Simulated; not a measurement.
# Electron–phonon scattering in BiPd (P6_3/mmc)

Aim: how strongly do electrons couple to phonons in BiPd (P6_3/mmc), and what resistivity does that give?

Method: DFT PBEsol, scalar-relativistic, plane waves, PAW; PAW set soft_1.

## 1. Starting point

Symmetry: P6_3/mmc, No. 194, hexagonal system. Conventional cell: a = 4.230 Å, b = 4.230 Å, c = 5.690 Å, α = 90.00°, β = 90.00°, γ = 120.00°. Bi has 6 Pd at 2.83 Å nearest. Nearest to Pd lie 6 Bi at 2.83 Å and 2 Pd at 2.85 Å. Farther neighbours are not listed.

## 2. Relaxation

The structure is brought to rest under this functional.

File input.yaml:

```yaml
crystal:
  lattice:
    - [4.23, 0.0, 0.0]
    - [-2.115, 3.663287458, 0.0]
    - [0.0, 0.0, 5.69]
  atoms:
    - { symbol: Bi, position: [0.3333333333, 0.6666666667, 0.25] }
    - { symbol: Bi, position: [0.6666666667, 0.3333333333, 0.75] }
    - { symbol: Pd, position: [0.0, 0.0, 0.0] }
    - { symbol: Pd, position: [0.0, 0.0, 0.5] }
kpoints:
  mp_grid: { grid: [9, 9, 6] }
hamiltonian:
  xc: pbesol
  pseudopotentials: { kind: paw, paw: { folder: soft_1 }, xc_functional: pbe }
scf:
  occupations: { method: gaussian, width: 0.1 }
output:
  forces: true
  stress: true
  eigenvalues: true
relax:
  adjacent_minimum: "off"
  f_tol: 0.005
  max_steps: 80
  cell: { stress_tol: 0.05 }
```

Launch:

```
$ dft run input.yaml --threads 16 --pin off --max-ram 92160MiB --backend cuda --events-out ev --progress --plain --runs-dir out --max-vram 78GiB
```

Numbers of over 12 decimals in the logs are rounded to 6 here.

The program printed:

```text
Engine: dft, aarch64-unknown-linux-gnu
Pseudopotentials: kind: paw
Pseudopotential: Bi, paw, valence charge 15, recommended cutoff 420 eV (normal), soft_1/Bi.paw
Pseudopotential: Pd, paw, valence charge 18, recommended cutoff 420 eV (normal), soft_1/Pd.paw
Functional definition: PBEsol
  exchange = pbesol_x
  correlation = pbesol_c
[...]
Crystal: 4 atoms, lattice volume = 88.171 Å³
Basis set: ecut = 420 eV, 1705 PW (Γ), exchange–correlation on 60×60×80 points (8 copies of the dense FFT grid, shifted against one another)
Bands: 40, of which v1, the nominal top of the filled ones, is band 33 counted from 1 (32 counted from 0)
Symmetry: 24 space group operations
Space group: P63/mmc (ITA 194), of the structure as read, at distance tolerance 4.5e-5 Å
k-points: 48 of 486
Non-local potential: Bi, projectors of the file, l = 0: 2, l = 1: 2, l = 2: 2, l = 3: 1
Non-local potential: Pd, projectors of the file, l = 0: 2, l = 1: 2, l = 2: 2, l = 3: 1
PAW form: soft (Blöchl's): semilocal exchange-correlation on the pseudo side does not see the compensation charge
PAW frozen core: Bi, regenerated for the run's functional, and the local potential with it (the file was generated under x = pbe(κ = 0.804, μ = 0.219515), c = pbe(β = 0.066725))
PAW frozen core: Pd, regenerated for the run's functional, and the local potential with it (the file was generated under x = pbe(κ = 0.804, μ = 0.219515), c = pbe(β = 0.066725))
PAW one-centre angular grid: Bi, 590 points (default); XC on 64 Gauss nodes
PAW one-centre angular grid: Pd, 590 points (default); XC on 64 Gauss nodes
Initial density: superposition of atomic densities (chi_scale 0.1, normalization cell, long waves kept (reshape's long-wave potential 0.00 eV rms))
Initial wavefunctions: pseudopotential atomic-orbital guess
[...]
Functional: x = pbesol(κ = 0.804, μ = 0.123457), c = pbesol(β = 0.046)
SCF iter   1: F=—  HF=-38309.255263 eV  |F-HF|=—  |Δ(HF+E_count)|=         —  Δρ=1.62e-1  dr2=3.37e1  ethr=3.10e-3  ⟨swp⟩=7.3  Hψ=7954  notcnv=0
preconditioner: auto → Kerker (q_TF=auto, 2.600 Å⁻¹)  [metal: Δε(μ)=0.029 eV  Ē_g=15.853 eV  σ=0.100 eV  W_gap=0.16  n_scr=22 (ndim 8)  ℏωp=28.0 eV  f_vac=0.000  D(μ)=3.18/eV (n_scr^D=22)]
SCF iter   2: F=—  HF=-38304.808875 eV  |F-HF|=—  |Δ(HF+E_count)|=    4.45e0  Δρ=6.76e-2  dr2=6.88e0  ethr=3.10e-3  ⟨swp⟩=3.0  Hψ=4308  notcnv=0  defer=48
[...]
SCF iter   9: F=-38303.630147 eV  HF=-38303.630147 eV  |F-HF|=9.12e-9  |Δ(HF+E_count)|=   5.99e-8  Δρ=5.25e-6  dr2=2.30e-8  ethr=1.52e-10  ⟨swp⟩=8.0  Hψ=8467  notcnv=0
SCF 1 converged in 9 iterations: F = -38303.630147 eV  dr2 = 2.30e-8
  greatest PAW one-centre occupation: 0.999 electrons in one spin orbital (limit 2), on the Pd atom at site 3 (counted from 0), in its partial waves of l = 0
relax step   1: F+E_penalty+E_count = -38303.63014659 eV  Δ(F+E_penalty+E_count) = +0.000e0 eV  max|allowed force component| = 1.156e-17 eV/Å  Δτ_max = 0.0000 Å  P = +0.203 GPa  Ω = 88.171 Å³  (9 SCF iters, dr2 threshold 1.00e-7 eV, accepted)
[...]
Crystal: 4 atoms, lattice volume = 88.647 Å³
Basis set: ecut = 420 eV, 1741 PW (Γ), exchange–correlation on 60×60×80 points (8 copies of the dense FFT grid, shifted against one another)
[...]
iter 1 solved again at ethr=1.11e-6 eV; its pass at ethr=3.10e-3 eV (dr2=7.31e-4 eV) is discarded
SCF iter   1: F=—  HF=-38303.632764 eV  |F-HF|=—  |Δ(HF+E_count)|=         —  Δρ=1.24e-3  dr2=9.31e-4  ethr=1.11e-6  ⟨swp⟩=2.1  Hψ=10109  notcnv=0
preconditioner: auto → LDOS  [metal: Δε(μ)=0.017 eV  Ē_g=15.823 eV  σ=0.100 eV  W_gap=0.09  n_scr=22 (ndim 8)  ℏωp=27.9 eV  f_vac=0.013  D(μ)=2.72/eV (n_scr^D=22)  β→1.0]
SCF iter   2: F=—  HF=-38303.632710 eV  |F-HF|=—  |Δ(HF+E_count)|=   5.44e-5  Δρ=3.46e-4  dr2=5.44e-5  ethr=1.11e-6  ⟨swp⟩=2.1  Hψ=3339  notcnv=0
[...]
SCF iter   5: F=-38303.632777 eV  HF=-38303.632777 eV  |F-HF|=4.83e-8  |Δ(HF+E_count)|=   4.50e-7  Δρ=1.14e-5  dr2=7.49e-8  ethr=6.06e-10  ⟨swp⟩=5.1  Hψ=8468  notcnv=0
SCF 2 converged in 5 iterations: F = -38303.632777 eV  dr2 = 7.49e-8
relax step   2: F+E_penalty+E_count = -38303.63277674 eV  Δ(F+E_penalty+E_count) = -2.630e-3 eV  max|allowed force component| = 4.626e-17 eV/Å  Δτ_max = 0.0000 Å  P = -0.366 GPa  Ω = 88.647 Å³  energy of the carried Pulay correction = -6.478e-5 eV  (5 SCF iters, dr2 threshold 4.00e-7 eV, accepted)
[...]
Crystal: 4 atoms, lattice volume = 88.021 Å³
[...]
iter 1 solved again at ethr=3.37e-6 eV; its pass at ethr=3.10e-3 eV (dr2=2.22e-3 eV) is discarded
[...]
SCF iter   5: F=-38303.632773 eV  HF=-38303.632773 eV  |F-HF|=1.69e-8  |Δ(HF+E_count)|=   2.93e-7  Δρ=6.08e-6  dr2=3.20e-8  ethr=6.06e-10  ⟨swp⟩=5.0  Hψ=9360  notcnv=0
SCF 3 converged in 5 iterations: F = -38303.632773 eV  dr2 = 3.20e-8
relax step   3: F+E_penalty+E_count = -38303.63277252 eV  Δ(F+E_penalty+E_count) = +4.217e-6 eV  max|allowed force component| = 5.089e-17 eV/Å  Δτ_max = 0.0000 Å  P = +0.375 GPa  Ω = 88.021 Å³  energy of the carried Pulay correction = +2.479e-5 eV  (5 SCF iters, dr2 threshold 4.00e-7 eV, rejected (line search))
[...]
relax step   4: F+E_penalty+E_count = -38303.63335935 eV  Δ(F+E_penalty+E_count) = -5.826e-4 eV  max|allowed force component| = 2.776e-17 eV/Å  Δτ_max = 0.0000 Å  P = -0.004 GPa  Ω = 88.337 Å³  energy of the carried Pulay correction = -2.056e-5 eV  (7 SCF iters, accepted)
[...]
iter 1 solved again at ethr=1.00e-8 eV; its pass at ethr=3.10e-3 eV (dr2=6.61e-6 eV) is discarded
SCF iter   1: F=—  HF=-38303.633327 eV  |F-HF|=—  |Δ(HF+E_count)|=         —  Δρ=7.47e-5  dr2=1.18e-7  ethr=1.00e-8  ⟨swp⟩=3.8  Hψ=13703  notcnv=0
[...]
SCF iter   2: F=—  HF=-38303.633368 eV  |F-HF|=—  |Δ(HF+E_count)|=   4.11e-5  Δρ=2.07e-6  dr2=1.44e-9  ethr=1.78e-10  ⟨swp⟩=2.5  Hψ=3001  notcnv=0
SCF iter   3: F=—  HF=-38303.633368 eV  |F-HF|=—  |Δ(HF+E_count)|=  6.04e-10  Δρ=7.55e-7  dr2=2.25e-10  ethr=1.00e-12  ⟨swp⟩=7.2  Hψ=9213  notcnv=0
SCF iter   4: F=-38303.633368 eV  HF=-38303.633368 eV  |F-HF|=2.18e-11  |Δ(HF+E_count)|=  4.37e-11  Δρ=1.49e-7  dr2=8.18e-12  ethr=1.00e-12  ⟨swp⟩=4.0  Hψ=6000  notcnv=0
SCF 5 converged in 4 iterations: F = -38303.633368 eV  dr2 = 8.18e-12
relax step   5: F+E_penalty+E_count = -38303.63336794 eV  Δ(F+E_penalty+E_count) = -8.587e-6 eV  max|allowed force component| = 1.850e-17 eV/Å  Δτ_max = 0.0000 Å  P = -0.004 GPa  Ω = 88.337 Å³  stress off target by 1.08e-2 GPa  SCF on the basis re-selected at this cell (its energy is not comparable with the rows above)  (4 SCF iters)
basis re-selected at this cell: Δ(F+E_penalty+E_count) = -8.587e-6 eV, ΔP = -0.000 GPa vs the last step (what re-selecting the basis moved, of the pressure what is left beyond the Pulay correction that the steps carried, after the strain that the cell walked since its last selection, with what the two solves' SCF thresholds leave and, on support functions, any second-order correction that the steps lacked; it is no m [...]
SCF converged after 4 iterations
Free energy (F): -38303.633368 eV
Harris-Foulkes:  -38303.633368 eV  (|F-HF|=2.18e-11)
Internal energy: -38303.619748 eV  (E = F + TS)
E sigma→0 (E₀):  -38303.626558 eV
Entropy (-TS):   -0.013620 eV (-3.405 meV/atom)
Fermi energy:    14.820922 eV
--- Per-component energies (eV) ---
  E_band       = -539.629039
  E_kinetic    = 1411.814428
  E_local      = -7224.647311  (includes V_loc(G=0)·N_el)
  E_nonlocal   = 1567.649423
  E_hartree    = 2884.379679
  E_xc         = -577.018745
  E_vxc        = -612.783327  (∫ρ·V_xc dr)
  E_paw        = -28513.316359  (= ΣΔE_a)
  E_vpaw       = -1450.422604  (= ΣTr[D̂ρ^β])
  E_aug_tail   = 0.000839  (compensation charges beyond the density's cutoff)
  E_ewald      = -7853.266342
  E_core_change = 0.784639  (= ΣΔE_core)
  E_smearing   = -0.013620  (= −TS)
  E_closure    = 0.000000  (closes the sum)
  Σ components = -38303.633368   (vs F -38303.633368, Δ=0.00e0)
--- Forces (eV/Å), atoms counted from 1 ---
  atom   1  Bi    -0.00000000    -0.00000000     0.00000000
  atom   2  Bi    -0.00000000     0.00000000     0.00000000
  atom   3  Pd     0.00000000     0.00000000     0.00000000
  atom   4  Pd     0.00000000     0.00000000     0.00000000
  max |Σ_I F_I| component: 1.85e-17 eV/Å
--- Stress (GPa, compression-positive) ---
       -0.000698       0.000000       0.000000
        0.000000      -0.000698       0.000000
        0.000000       0.000000      -0.010778
  P = ⅓ Tr σ = -0.0041 GPa (-0.041 kbar)
--- Band table (eV; the first three rows and the last of 48) ---
  k-point 0: bands = [... 29 lower, 12.8589, 14.9904, 15.6790, 15.6790, 17.6800, 17.9358, 17.9358, 17.9720, ... 3 higher]
  k-point 1: bands = [... 29 lower, 12.6708, 14.6248, 15.9686, 15.9686, 16.6295, 17.8699, 17.8699, 18.0792, ... 3 higher]
  k-point 2: bands = [... 29 lower, 12.3089, 14.0021, 15.1118, 16.5906, 16.5906, 17.6446, 17.6446, 18.9846, ... 3 higher]
  k-point 47: bands = [... 29 lower, 12.0095, 12.7184, 12.7184, 13.2756, 13.2756, 18.9752, 18.9752, 21.1401, ... 3 higher]
--- Relaxed structure (4 steps of the walk, 3 accepted, 1 SCFs on fresh bases) ---
  F+E_penalty+E_count = -38303.63336794 eV   max|allowed force component| = 1.850e-17 eV/Å   (the final SCF, on the basis selected at the relaxed cell)
  cell:  # Å, volume = 88.3366 Å³
    - [4.258540, 0.0, 0.0]
    - [-2.129270, 3.688004, 0.0]
    - [0.0, 0.0, 5.624560]
  atoms:
    - { symbol: Bi, position: [0.333333, 0.666667, 0.25] }
    - { symbol: Bi, position: [0.666667, 0.333333, 0.750000] }
    - { symbol: Pd, position: [0, 0, 0] }
    - { symbol: Pd, position: [0, 0, 0.5] }
```

Run time: 3.9 s. Hardware: 1 × NVIDIA GB200 with 16 threads of Arm Neoverse V2, shared host; peak memory 1.1 GiB; 8.3 s of CPU time.

Step by step:

```tsv
step	energy less that of the first step (eV)	largest force component (eV/Å)	pressure (GPa)	volume (Å³)
1	0.0000	0.0000	0.20	88.17
2	-0.0026	0.0000	-0.37	88.65
3	-0.0026	0.0000	0.38	88.02
4	-0.0032	0.0000	0.00	88.34
5*	-0.0032	0.0000	0.00	88.34
```

Relaxation steps marked * repeat the geometry before them on a plane-wave basis chosen anew for their cell, so energy and pressure can jump there. Relaxation step 3 was tried and not accepted.

The run keeps the 24 symmetry operations that it works with, so distortions that break them were not tested.

```tsv
conventional cell, symmetrised	before	after	change
a (Å)	4.230	4.259	+0.7 %
b (Å)	4.230	4.259	+0.7 %
c (Å)	5.690	5.625	-1.2 %
volume (Å³/atom)	22.04	22.08	+0.2 %
```

The relaxed structure:

```xyz
4
Lattice="4.2585 0.0000 0.0000 -2.1293 3.6880 0.0000 0.0000 0.0000 5.6246" Properties=species:S:1:pos:R:3 pbc="T T T"
Bi    0.0000    2.4587    1.4061
Bi    2.1293    1.2293    4.2184
Pd    0.0000    0.0000    0.0000
Pd    0.0000    0.0000    2.8123
```

Numbers from this step:

* pressure: -0.004058 GPa
* volume per atom: 22.08 Å³/atom
* metallic on mesh: yes
* gap on the k-mesh: 0 eV

The largest force is now zero by symmetry and the largest stress component 0.011 GPa.

## 3. Tight relaxation

No force is left; the cell is relaxed once more with another smearing and tight thresholds.

input.yaml, the sections that differ from step 2:

```yaml
crystal:
  lattice:
    - [4.2585400365, 0.0, 0.0]
    - [-2.1292700182, 3.6880038546, 0.0]
    - [0.0, 0.0, 5.6245604995]
  atoms:
    - { symbol: Bi, position: [0.3333333333, 0.6666666667, 0.25] }
    - { symbol: Bi, position: [0.6666666667, 0.3333333333, 0.75] }
    - { symbol: Pd, position: [0.0, 0.0, 0.0] }
    - { symbol: Pd, position: [0.0, 0.0, 0.5] }
scf:
  occupations: { method: methfessel_paxton, width: 0.2 }
relax:
  adjacent_minimum: "off"
  f_tol: 0.001
  max_steps: 60
  cell: { stress_tol: 0.01 }
# kpoints, hamiltonian, output: as in step 2
```

The program printed:

```text
[the first part of the log is left out]
  E_aug_tail   = 0.000838  (compensation charges beyond the density's cutoff)
  E_ewald      = -7854.035602
  E_core_change = 0.784639  (= ΣΔE_core)
  E_smearing   = -0.001132  (= −TS)
  E_closure    = 0.000000  (closes the sum)
  Σ components = -38303.628424   (vs F -38303.628424, Δ=0.00e0)
[...]
--- Stress (GPa, compression-positive) ---
       -0.000450      -0.000000       0.000000
       -0.000000      -0.000450       0.000000
        0.000000       0.000000       0.001439
  P = ⅓ Tr σ = 0.0002 GPa (0.002 kbar)
--- Band table (eV; the first three rows and the last of 48) ---
[...]
--- Relaxed structure (3 steps of the walk, 2 accepted, 1 SCFs on fresh bases) ---
[...]
cell:  # Å, volume = 88.3117 Å³
    - [4.258021, -2.8863936420355146e-11, 0.0]
    - [-2.129011, 3.687554, 0.0]
    - [0.0, 0.0, 5.624343]
  atoms:
    - { symbol: Bi, position: [0.333333, 0.666667, 0.25] }
    - { symbol: Bi, position: [0.666667, 0.333333, 0.75] }
    - { symbol: Pd, position: [0, 0, 0.0] }
    - { symbol: Pd, position: [0, 0, 0.5] }
```

Elapsed: 2.8 s, on 1 × NVIDIA GB200 with 16 threads; peak memory 1.2 GiB; 6.9 s of CPU time.

Little changed from the start: no atom moved by 0.005 Å and no cell edge by 0.1 %.

This step gave:

- pressure: 1.80e-4 GPa

The largest force is now zero by symmetry and the largest stress component 0.0014 GPa, small enough for phonons.

(Part 1 of 3 ends here.)

[Logs are printed without paths, hosts, clocks, repeated set-up lines and the standing remarks that a program may print on its own settings, such as how far it seeks lower states.]

[Hosts, paths, dates, database ids (printed as entryN), source tags and the programs' standing remarks are cut or masked in the printed files.]
